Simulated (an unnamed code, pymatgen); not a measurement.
**Mg2MnCu4Sn: calculated diffraction lines**

```
sample
1.0
    4.4513154100     0.0000000000     0.0000000000
    0.0000000000     5.7081109500     0.0000000000
    0.0000000000     0.0000000000     9.8150659200
Sn Cu Mn Mg
2 8 2 4
Direct
0.50000000 0.50000000 0.17767000
0.50000000 0.00000000 0.67767000
0.50000000 0.50000000 0.68276000
0.50000000 0.73898000 0.91191000
0.50000000 0.26102000 0.91191000
0.00000000 0.50000000 0.83284000
0.50000000 0.00000000 0.18276000
0.50000000 0.23898000 0.41191000
0.50000000 0.76102000 0.41191000
0.00000000 0.00000000 0.33284000
0.00000000 0.50000000 0.33296000
0.00000000 0.00000000 0.83296000
0.00000000 0.75985000 0.07488000
0.00000000 0.24015000 0.07488000
0.00000000 0.25985000 0.57488000
0.00000000 0.74015000 0.57488000
```

The structure is made up (other elements in a known structure type) and was relaxed with DFT (PBE) in that symmetry; it need not be stable.

Give the powder pattern for Ag Kα (mean) X-rays, λ = 0.560885 Å, 2θ from 0° to 17° (lines of intensity 1 or more; isotropic B of 0.67 Å² (Sn), 0.84 Å² (Cu), 0.8 Å² (Mn) and 0.93 Å² (Mg)).

```tsv
2θ (°)	d (Å)	I	hkl
6.516	4.9343	4.4	011
6.552	4.9075	11.4	002
7.224	4.4513	19.5	100
9.735	3.3052	6.0	111
9.759	3.2971	7.3	102
11.278	2.8541	4.8	020
11.340	2.8385	2.6	013
13.054	2.4672	36.1	022
13.125	2.4538	11.5	004
13.459	2.3933	1.1	113
14.478	2.2257	38.1	200
14.935	2.1579	100.0	122
14.998	2.1489	56.2	104
15.906	2.0269	2.3	202
```

The strongest lines are 122 at 14.94°, 104 at 15.00° and 200 at 14.48°. These are simulated lines (pymatgen; kinematic powder X-ray diffraction, neutral independent atoms without anomalous dispersion, Lorentz-polarisation factor of an unpolarised beam without monochromator). The library's third form-factor coefficient of Sn was corrected from 2.118 to 2.78.

Intensity goes as |F|² × multiplicity × Lorentz-polarisation factor, with F = Σ f exp(−B s²) × Σ exp 2πi(hx + ky + lz) over the elements, s = sin θ/λ (f in electrons):

| hkl | s (Å⁻¹) | Sn: f·T × phase sum | Cu: f·T × phase sum | Mn: f·T × phase sum | Mg: f·T × phase sum | abs F | m | LP | I |
| --- | --- | --- | --- | --- | --- | --- | --- | --- | --- |
| 122 | 0.232 | 37.12 × (1.23-1.58i) | 21.38 × (2.09-6.77i) | 17.19 × (-1.01-1.73i) | 7.89 × (-2.34-3.21i) | 263.9 | 8 | 115.5 | 100.0 |
| 002 | 0.102 | 45.92 × (-1.23+1.58i) | 26.78 × (-0.55-3.81i) | 22.35 × (-1.01-1.73i) | 10.33 × (2.36+3.23i) | 77.6 | 2 | 609.4 | 11.4 |
| 104 | 0.233 | 37.06 × (0.49+1.94i) | 21.33 × (1.66+6.93i) | 17.15 × (-0.98+1.74i) | 7.88 × (-1.22+3.81i) | 280.9 | 4 | 114.5 | 56.2 |

For 122, |F| is 85 % of what all atoms in phase would give; for 002 it is 20 %.

Give the powder pattern for neutrons of λ = 1.1545 Å, 2θ from 1° to 40° (lines of intensity 1 or more; isotropic B of 0.44 Å² (Sn), 0.56 Å² (Cu), 0.52 Å² (Mn) and 0.51 Å² (Mg)).

```
2θ (°)   d (Å)      I  hkl
13.436  4.9343   34.8  011
14.902  4.4513   16.8  100
20.117  3.3052   15.3  111
20.167  3.2971    9.4  102
23.338  2.8541    2.0  020
23.468  2.8385    6.8  013
27.062  2.4672   34.8  022
27.213  2.4538   10.3  004
27.804  2.4026    1.3  120
27.914  2.3933   14.4  113
30.064  2.2257   37.5  200
31.032  2.1579  100.0  122
31.165  2.1489   58.2  104
33.061  2.0288   11.5  211
36.002  1.8679    2.6  031
36.148  1.8606    3.5  024
36.235  1.8563    2.4  015
38.404  1.7551    1.5  220
38.487  1.7515    5.2  213
39.162  1.7224    9.0  131
39.298  1.7167    2.5  124
39.379  1.7133    8.1  115
```

The strongest lines are 122 at 31.03°, 104 at 31.16° and 200 at 30.06°. These are simulated lines (pymatgen; kinematic powder neutron diffraction, constant wavelength, bound coherent scattering lengths of natural elements, Lorentz factor 1/(sin² θ cos θ), nuclear scattering alone).

Scattering powers: Sn Z = 50, b = 6.225 fm, Cu Z = 29, b = 7.718 fm, Mn Z = 25, b = -3.73 fm and Mg Z = 12, b = 5.375 fm. Mn scatters neutrons with a negative length.

What the underlying runs cost (Mg2MnCu4Sn), all on 4 threads of Arm Neoverse V1, shared host:

| program | run | level | atoms | k-mesh | cutoff | wall time |
| --- | --- | --- | --- | --- | --- | --- |
| pymatgen | X-ray powder pattern | – | – | – | – | 1.8 s |
| pymatgen | neutron powder pattern | – | – | – | – | 1.6 s |
| unnamed code | cell relaxation | PBE, spin-polarised | 8 | 6×6×6 | 420 eV | 5.8 min |

[Logs are printed without paths, hosts, clocks, repeated set-up lines and the standing remarks that a program may print on its own settings, such as how far it seeks lower states.]

[A formula made up here can match a known compound.]
